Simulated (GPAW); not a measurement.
**1T-HgBr2 monolayer: simulated STM images**

What would a tunnelling microscope show on 1T-HgBr2 monolayer?

Program: GPAW 26.7.0. Level of theory: GPAW, PAW setups; layer in a repeated cell with vacuum, relaxation of atoms and in-plane cell, in the first sound run; inputs show where later runs differ. Results are calculated unless marked as measured.

## (1) Set-up

The cell holds 3 atoms: 2 Br and 1 Hg. Its edges and angles: a = 3.444 Å, b = 3.444 Å, c = 16.944 Å, α = 90.0°, β = 90.0°, γ = 120.0°. Vacuum lies along c.

## (2) Relaxation

Forces are removed first; all later runs use this geometry.

Contents of run.py:

```python
import json
import numpy as np
from ase import Atoms
from ase.filters import FrechetCellFilter
from ase.optimize import BFGS
from gpaw import GPAW, PW

slab = Atoms(
    ['Br', 'Hg', 'Br'],
    positions=[
        [1.72193, 0.99416, 7.00000],
        [0.00000, 0.00000, 8.47217],
        [-0.00000, 1.98832, 9.94433]],
    cell=[[3.44386, 0.0, 0.0], [-1.72193, 2.98247, 0.0], [0.0, 0.0, 16.9443]],
    pbc=[True, True, True])

slab.calc = GPAW(mode=PW(600), xc='PBE', kpts={'size': (9, 9, 1), 'gamma': True},
                 occupations={'name': 'fermi-dirac', 'width': 0.05}, nbands='160%',
                 convergence={'density': 1e-05}, maxiter=200,
                 symmetry={'tolerance': 1e-3}, txt='slab.txt')
result = {}
# The in-plane cell is free; stress needs a cell that repeats along all three vectors
path = []
opt = BFGS(FrechetCellFilter(slab, mask=[1, 1, 0, 0, 0, 1]), maxstep=0.2)
opt.attach(lambda: path.append((slab.get_potential_energy(), slab.positions.tolist(), slab.get_forces().tolist())))
result['relaxed'] = bool(opt.run(fmax=0.02, steps=45))
result['path'] = path
result['cell'] = slab.cell.tolist()
print('in-plane lattice', slab.cell.cellpar().round(4)[[0, 1, 5]])
energy = slab.get_potential_energy()
fermi = slab.calc.get_fermi_level()
v = slab.calc.get_electrostatic_potential().mean((0, 1)) - fermi
n = slab.calc.get_pseudo_density().mean((0, 1))
L = slab.cell[2, 2]
z = np.arange(len(v)) * L / len(v)
low, high = slab.positions[:, 2].min(), slab.positions[:, 2].max()
below, above = np.interp([low - 4.8, high + 4.8], z, v)
slopes = [np.interp(x, z, np.gradient(v, z)) for x in (low - 4.8, high + 4.8)]
eps = np.array([[slab.calc.get_eigenvalues(k, s) for k in range(len(slab.calc.get_ibz_k_points()))]
                for s in range(slab.calc.get_number_of_spins())]) - fermi
top, bottom = eps[eps < 0].max(), eps[eps > 0].min()
dipole = slab.get_dipole_moment()[2]
print(f'energy {energy:.4f} eV, Fermi level {fermi:.4f} eV, dipole {dipole:.5f} e A')
print(f'potential 4.8 A off the faces, from the Fermi level: lower {below:.4f} eV, upper {above:.4f} eV')
print(f'slope of the potential there: lower {slopes[0]:.5f}, upper {slopes[1]:.5f} eV/A')
print(f'nearest levels on the mesh: {top:.4f} and {bottom:.4f} eV')
print('magnetic moment', round(slab.get_magnetic_moment(), 3))
result.update(energy=energy, fermi=fermi, dipole=dipole, below=below, above=above, slopes=slopes, edges=[top, bottom],
              z=z.tolist(), v=v.tolist(), n=n.tolist(), positions=slab.positions.tolist(),
              forces=slab.get_forces(apply_constraint=False).tolist(), moments=slab.get_magnetic_moments().tolist())
json.dump(result, open('result.json', 'w'))
```

Started as:

```bash
> OMP_NUM_THREADS=1 OPENBLAS_NUM_THREADS=1 python run.py
```

Output:

```text
Step          Energy          fmax
BFGS:    0       -2.012681        6.702903
BFGS:    1       -3.763925        4.269815
BFGS:    2       -5.133844        1.683805
BFGS:    3       -5.394397        0.765711
BFGS:    4       -5.447277        0.347165
BFGS:    5       -5.457336        0.363155
BFGS:    6       -5.468385        0.413451
BFGS:    7       -5.490027        0.428507
BFGS:    8       -5.518094        0.347269
BFGS:    9       -5.540627        0.165943
BFGS:   10       -5.547241        0.051277
BFGS:   11       -5.547667        0.006600
in-plane lattice [  4.1455   4.1455 120.    ]
energy -5.5477 eV, Fermi level -2.8129 eV, dipole 0.00035 e A
potential 4.8 A off the faces, from the Fermi level: lower 5.9136 eV, upper 5.9125 eV
slope of the potential there: lower 0.00024, upper 0.00030 eV/A
nearest levels on the mesh: -1.1382 and 0.9775 eV
magnetic moment 0.0
```

It took 12 min on 1 thread of Intel Xeon Platinum 8375C at 2.90GHz (Ice Lake), shared host; peak memory 0.39 GiB.

Numbers from this step:

- dipole along the normal: 3.51e-4 e·Å
- levels nearest the Fermi level on the mesh: -1.138, 0.9775 eV from the Fermi level

Table of electrostatic potential energy of an electron (without an applied field's), less the Fermi level, planar mean by z:

```tsv
z (Å)	electrostatic potential energy of an electron (without an applied field's), less the Fermi level, planar mean (eV)
0.0	5.91
0.5	5.91
1.0	5.91
1.5	5.91
2.0	5.91
2.5	5.91
3.0	5.91
3.5	5.91
4.0	5.91
4.5	5.89
5.0	5.81
5.5	5.43
6.0	3.61
6.5	-3.42
7.0	-8.58
7.5	-2.10
8.0	-4.67
8.5	-9.96
9.0	-3.86
9.5	-2.62
10.0	-8.89
10.5	-2.30
11.0	3.96
11.5	5.51
12.0	5.83
12.5	5.89
13.0	5.91
13.5	5.91
14.0	5.91
14.5	5.91
15.0	5.91
15.5	5.91
16.0	5.91
16.5	5.91
```

Pseudo valence density, planar mean against z:

```tsv
z (Å)	pseudo valence density, planar mean (e/Å³)
3	1.0e-5
4	2.4e-4
5	0.00560
6	0.119
7	0.277
8	0.566
9	0.477
10	0.269
11	0.104
12	0.00453
13	2.0e-4
14	8.9e-6
```

The relaxation lowered the energy of the cell by 3.53 eV (energies extrapolated to zero smearing; the optimiser's log prints free energies). The largest force left on a free atom is 0.0025 eV/Å.

## (3) The slab's potential

The work function is the vacuum plateau of the electrostatic potential less the Fermi level; a dipole layer lets the two faces have plateaus of their own.

This step: GPAW, PAW setups; slab in vacuum (GPAW 26.7.0).

The cell differs from the one that the last finished run ended in (c 16.944 → 17.171 Å).

Contents of run.py:

```python
import json
import numpy as np
from ase import Atoms
from ase.dft.stm import STM
from gpaw import GPAW, PW

slab = Atoms(
    ['Br', 'Hg', 'Br'],
    positions=[
        [2.07273, 1.19669, 7.00000],
        [-0.00000, 0.00000, 8.58559],
        [0.00000, 2.39339, 10.17117]],
    cell=[[4.14546, -0.0, 0.0], [-2.07273, 3.59007, 0.0], [0.0, 0.0, 17.1712]],
    pbc=[True, True, False])

slab.calc = GPAW(mode=PW(400), xc='PBE', kpts={'size': (9, 9, 1), 'gamma': True},
                 occupations={'name': 'fermi-dirac', 'width': 0.05}, nbands='160%',
                 convergence={'density': 1e-05}, maxiter=200,
                 poissonsolver={'dipolelayer': 'xy'},
                 symmetry={'tolerance': 1e-3}, txt='slab.txt')
result = {}
energy = slab.get_potential_energy()
fermi = slab.calc.get_fermi_level()
v = slab.calc.get_electrostatic_potential().mean((0, 1)) - fermi
n = slab.calc.get_pseudo_density().mean((0, 1))
L = slab.cell[2, 2]
z = np.arange(len(v)) * L / len(v)
low, high = slab.positions[:, 2].min(), slab.positions[:, 2].max()
below, above = np.interp([low - 4.8, high + 4.8], z, v)
slopes = [np.interp(x, z, np.gradient(v, z)) for x in (low - 4.8, high + 4.8)]
eps = np.array([[slab.calc.get_eigenvalues(k, s) for k in range(len(slab.calc.get_ibz_k_points()))]
                for s in range(slab.calc.get_number_of_spins())]) - fermi
top, bottom = eps[eps < 0].max(), eps[eps > 0].min()
dipole = slab.get_dipole_moment()[2]
print(f'energy {energy:.4f} eV, Fermi level {fermi:.4f} eV, dipole {dipole:.5f} e A')
print(f'potential 4.8 A off the faces, from the Fermi level: lower {below:.4f} eV, upper {above:.4f} eV')
print(f'slope of the potential there: lower {slopes[0]:.5f}, upper {slopes[1]:.5f} eV/A')
print(f'nearest levels on the mesh: {top:.4f} and {bottom:.4f} eV')
print('magnetic moment', round(slab.get_magnetic_moment(), 3))
result.update(energy=energy, fermi=fermi, dipole=dipole, below=below, above=above, slopes=slopes, edges=[top, bottom],
              z=z.tolist(), v=v.tolist(), n=n.tolist(), positions=slab.positions.tolist(),
              forces=slab.get_forces(apply_constraint=False).tolist(), moments=slab.get_magnetic_moments().tolist())

# Images need the states of the whole zone, up to time reversal
slab.calc = slab.calc.fixed_density(symmetry={'point_group': False}, txt='states.txt', nbands='250%',
                                    convergence={'bands': 'CBM+1.8'})
stm = STM(slab)
result['stm'] = []
for bias in [-2.0, -1.0, 1.5]:
    height = high + 3.5
    current = stm.get_averaged_current(bias, height)
    x, y, h = stm.scan(bias, current)
    i, f = divmod(height / L * stm.ldos.shape[2], 1)
    I = abs((1 - f) * stm.ldos[:, :, int(i)] + f * stm.ldos[:, :, int(i) + 1])
    print(f'bias {bias} V: mean current at 3.5 A {current:.4e}, corrugation {np.ptp(h):.4f} A')
    result['stm'].append(dict(bias=bias, current=current, h=(h - high).tolist(), I=I.tolist()))
json.dump(result, open('result.json', 'w'))
```

Output:

```text
energy -5.4861 eV, Fermi level -2.8638 eV, dipole -0.00031 e A
potential 4.8 A off the faces, from the Fermi level: lower 5.9213 eV, upper 5.9250 eV
slope of the potential there: lower -0.00007, upper 0.00007 eV/A
nearest levels on the mesh: -1.1288 and 0.9849 eV
magnetic moment 0.0
bias -2.0 V: mean current at 3.5 A 1.1578e-05, corrugation 0.5016 A
bias -1.0 V: mean current at 3.5 A 0.0000e+00, corrugation 0.0000 A
bias 1.5 V: mean current at 3.5 A 6.6432e-06, corrugation 0.1940 A
```

It took 2.4 min on 1 thread; peak memory 0.4 GiB.

This step gave:

* dipole along the normal: -3.10e-4 e·Å
* levels nearest the Fermi level on the mesh: -1.129, 0.9849 eV from the Fermi level
* upper work function: 5.925 eV
* lower work function: 5.921 eV
* corrugation -2: 0.5016 Å
* corrugation 1.5: 0.1940 Å
* upper ionisation energy: 7.054 eV

Electrostatic potential energy of an electron (without an applied field's), less the Fermi level, planar mean against z:

```tsv
z (Å)	electrostatic potential energy of an electron (without an applied field's), less the Fermi level, planar mean (eV)
0.0	5.92
0.5	5.92
1.0	5.92
1.5	5.92
2.0	5.92
2.5	5.92
3.0	5.92
3.5	5.92
4.0	5.92
4.5	5.91
5.0	5.85
5.5	5.58
6.0	4.30
6.5	-1.23
7.0	-8.92
7.5	-3.23
8.0	-3.17
8.5	-9.73
9.0	-5.54
9.5	-1.84
10.0	-8.00
10.5	-4.57
11.0	3.13
11.5	5.35
12.0	5.81
12.5	5.90
13.0	5.92
13.5	5.92
14.0	5.92
14.5	5.92
15.0	5.92
15.5	5.93
16.0	5.93
16.5	5.93
17.0	5.92
```

Pseudo valence density, planar mean against z:

```tsv
z (Å)	pseudo valence density, planar mean (e/Å³)
0.00	0
0.43	0
0.86	0
1.29	0
1.93	0
2.36	1.6e-6
2.79	4.4e-6
3.22	1.5e-5
3.65	5.6e-5
4.08	2.1e-4
4.51	8.0e-4
4.94	0.00308
5.58	0.0239
6.01	0.0890
6.44	0.232
6.87	0.263
7.30	0.307
7.73	0.319
8.16	0.616
8.80	1.05
9.23	0.377
9.66	0.320
10.09	0.269
10.52	0.272
10.95	0.156
11.38	0.0468
12.02	0.00608
12.45	0.00157
12.88	4.1e-4
13.31	1.1e-4
13.74	2.7e-5
14.17	6.9e-6
14.60	1.5e-6
15.02	0
15.67	0
16.10	0
16.53	0
16.96	0
```

Tip height over the top atom over a1 and a2. Sample bias -2 V, constant current at the mean current 3.5 Å over the top atom.

Ten even steps from '0' (3.23 Å) to '9' (3.73 Å):
```
01124556666665542110
11245667787766542110
12456788888876542111
24567899999876542111
35678999999876532112
45689999999865432123
56789999998765421124
56789999987654321234
66889999886643211234
66789998766532111235
66788887665321001235
56677766543210001234
55666655432100001234
45555544321000001234
34444332211000011223
22222221111111111122
11111111222222221111
11111122333333322111
00011234445544432110
00112345566655432110
```
Columns: a1 from 0 to 0.95; rows upwards: a2 from 0 to 0.95.

Local density of states summed over the bias window over a1 and a2. Sample bias -2 V, constant height 3.5 Å over the top atom.

Values in units of 1e-5 arbitrary, 12 rows by 16 columns, each cell a mean:
```
0.6 0.7 0.8 1.0 1.2 1.4 1.6 1.7 1.6 1.5 1.4 1.2 1.0 0.8 0.7 0.6
0.8 0.9 1.1 1.4 1.7 1.9 2.0 2.0 1.9 1.7 1.5 1.2 1.0 0.8 0.7 0.7
0.9 1.1 1.4 1.8 2.1 2.3 2.3 2.3 2.1 1.8 1.5 1.2 0.9 0.8 0.7 0.8
1.1 1.4 1.8 2.1 2.4 2.5 2.5 2.3 2.0 1.7 1.3 1.1 0.8 0.7 0.8 0.9
1.3 1.6 1.9 2.2 2.4 2.4 2.3 2.1 1.7 1.4 1.1 0.9 0.7 0.7 0.8 1.0
1.4 1.7 1.9 2.1 2.2 2.1 2.0 1.7 1.4 1.1 0.9 0.7 0.7 0.7 0.9 1.1
1.3 1.5 1.7 1.8 1.8 1.7 1.5 1.2 1.0 0.8 0.7 0.6 0.6 0.7 0.9 1.1
1.2 1.3 1.4 1.4 1.3 1.2 1.1 0.9 0.8 0.7 0.6 0.6 0.6 0.7 0.8 1.0
1.0 1.0 1.1 1.1 1.0 0.9 0.8 0.7 0.7 0.6 0.6 0.6 0.7 0.7 0.8 0.9
0.8 0.8 0.8 0.8 0.8 0.7 0.7 0.7 0.7 0.7 0.7 0.7 0.7 0.7 0.7 0.8
0.7 0.7 0.7 0.7 0.8 0.8 0.9 0.9 0.9 0.9 0.9 0.9 0.8 0.8 0.7 0.7
0.6 0.6 0.7 0.8 0.9 1.0 1.1 1.2 1.2 1.2 1.1 1.0 0.9 0.8 0.7 0.6
```
Columns: a1 from 0 to 0.95; rows upwards: a2 from 0 to 0.95.

Tip height over the top atom over a1 and a2. Sample bias 1.5 V, constant current at the mean current 3.5 Å over the top atom.

Values in Å, 12 rows by 16 columns, each cell a mean:
```
3.40 3.41 3.44 3.47 3.50 3.52 3.53 3.54 3.54 3.53 3.51 3.49 3.46 3.43 3.41 3.39
3.43 3.45 3.48 3.50 3.53 3.54 3.55 3.56 3.55 3.53 3.52 3.49 3.46 3.43 3.42 3.41
3.46 3.49 3.51 3.53 3.55 3.56 3.57 3.56 3.55 3.53 3.52 3.49 3.46 3.45 3.44 3.44
3.50 3.52 3.54 3.55 3.57 3.57 3.57 3.56 3.55 3.53 3.51 3.49 3.47 3.46 3.47 3.48
3.52 3.54 3.55 3.56 3.57 3.57 3.56 3.56 3.54 3.53 3.51 3.49 3.48 3.48 3.49 3.50
3.53 3.54 3.55 3.56 3.56 3.56 3.55 3.54 3.53 3.52 3.50 3.49 3.49 3.49 3.50 3.51
3.52 3.53 3.53 3.53 3.53 3.53 3.53 3.52 3.51 3.50 3.50 3.49 3.49 3.50 3.51 3.52
3.50 3.51 3.51 3.51 3.51 3.51 3.50 3.50 3.50 3.49 3.49 3.49 3.49 3.50 3.50 3.50
3.47 3.47 3.47 3.47 3.48 3.48 3.48 3.49 3.49 3.49 3.49 3.49 3.49 3.49 3.48 3.48
3.44 3.43 3.43 3.44 3.45 3.46 3.48 3.49 3.49 3.50 3.50 3.49 3.48 3.47 3.46 3.45
3.40 3.40 3.41 3.43 3.45 3.47 3.48 3.50 3.51 3.51 3.50 3.49 3.47 3.45 3.43 3.42
3.38 3.39 3.41 3.44 3.47 3.49 3.51 3.52 3.53 3.52 3.51 3.49 3.46 3.44 3.41 3.39
```
Columns: a1 from 0 to 0.95; rows upwards: a2 from 0 to 0.95.

Local density of states summed over the bias window over a1 and a2. Sample bias 1.5 V, constant height 3.5 Å over the top atom.

Ten even steps from '_' (5.24 × 1e-6 arbitrary) to '@' (8.15 × 1e-6 arbitrary):
```
____....--==++****####****++==--....____
__....::==++**##########**++==::....____
....::==++**##%%%%%%%%##**++==::........
::--==++**##%%%%@@%%%%##**++==--::......
--==++**##%%@@@@@@@@%%##**++==--::::::::
==++**##%%@@@@@@@@@@%%##**++==--::::::--
++**##%%%%@@@@@@@@%%%%##**++==--------==
++**##%%@@@@@@@@@@%%##**++====------====
**####%%%%@@@@%%%%####**++============++
**####%%%%%%%%%%####**++++==========++++
****############****++++============++++
++**************++++++==============++++
++++++++++++++++========================
========================================
----::::----------================------
::......::::::----==============----::::
..........::::----============----::::..
________..::::--====++++++====--::::..__
________..::--====++++++++====--::..____
______..::--==++++******++++==--::..____
```
Columns: a1 from 0 to 0.95; rows upwards: a2 from 0 to 0.95.

The layer is gapped, so the Fermi level lies somewhere inside the gap, set by smearing and numerics, and these work functions are no property of the material; the band edges below the vacuum level are. The potential is flat to 7.0e-5 eV/Å where it is read, so the vacuum is wide enough. At -1 V the search found no usable constant-current contour near the set height, since the window lies inside the gap and carries no current, so the printed corrugation is no image; it is left out.

## (4) Outcome

* work function, both faces (Fermi level placed in the gap by the smearing): 5.92 eV
* ionisation energy from the upper face (highest filled level on the mesh): 7.05 eV
* electron affinity from the upper face (lowest empty Kohn-Sham level on the mesh): 4.94 eV
* dipole along the normal: -3.1e-4 e Å
* corrugation at -2 V: 0.502 Å
* corrugation at 1.5 V: 0.194 Å

What this shows: The corrugation at constant current is largest at -2 V, where the tip height varies by 0.50 Å over the cell. Negative sample bias images filled states, positive bias empty ones. The levels nearest the Fermi level on the mesh lie 2.11 eV apart, so the slab is gapped there: the smearing puts the Fermi level inside the gap, and from either face the ionisation energy is the work function plus 1.1 eV. Both are Kohn-Sham levels on the mesh, and semilocal gaps are too small, so the affinity tends to come out too large and the ionisation energy too small. The images are of Tersoff-Hamann type: an s-wave tip, no tip-sample forces, heights closer than in a microscope. The starting lattice was a guess from atomic radii; the relaxation moved it by 20 %. With elements this heavy, spin-orbit coupling can move band edges by tenths of an eV. Biases count from a Fermi level whose place in the gap is arbitrary, so only their reach past the band edges has a meaning. The small printed dipole stands for a step of 3.8 meV from the lower to the upper face, and the probes find 3.7 meV; values this small are near the numerical noise of both. The layer's cell and atoms come from the relaxation; spin-orbit coupling and temperature are left out.

[Logs are printed without paths, hosts, clocks, repeated set-up lines and the standing remarks that a program may print on its own settings, such as how far it seeks lower states.]

[Hosts, paths, dates, database ids (printed as entryN), source tags and the programs' standing remarks are cut or masked in the printed files.]
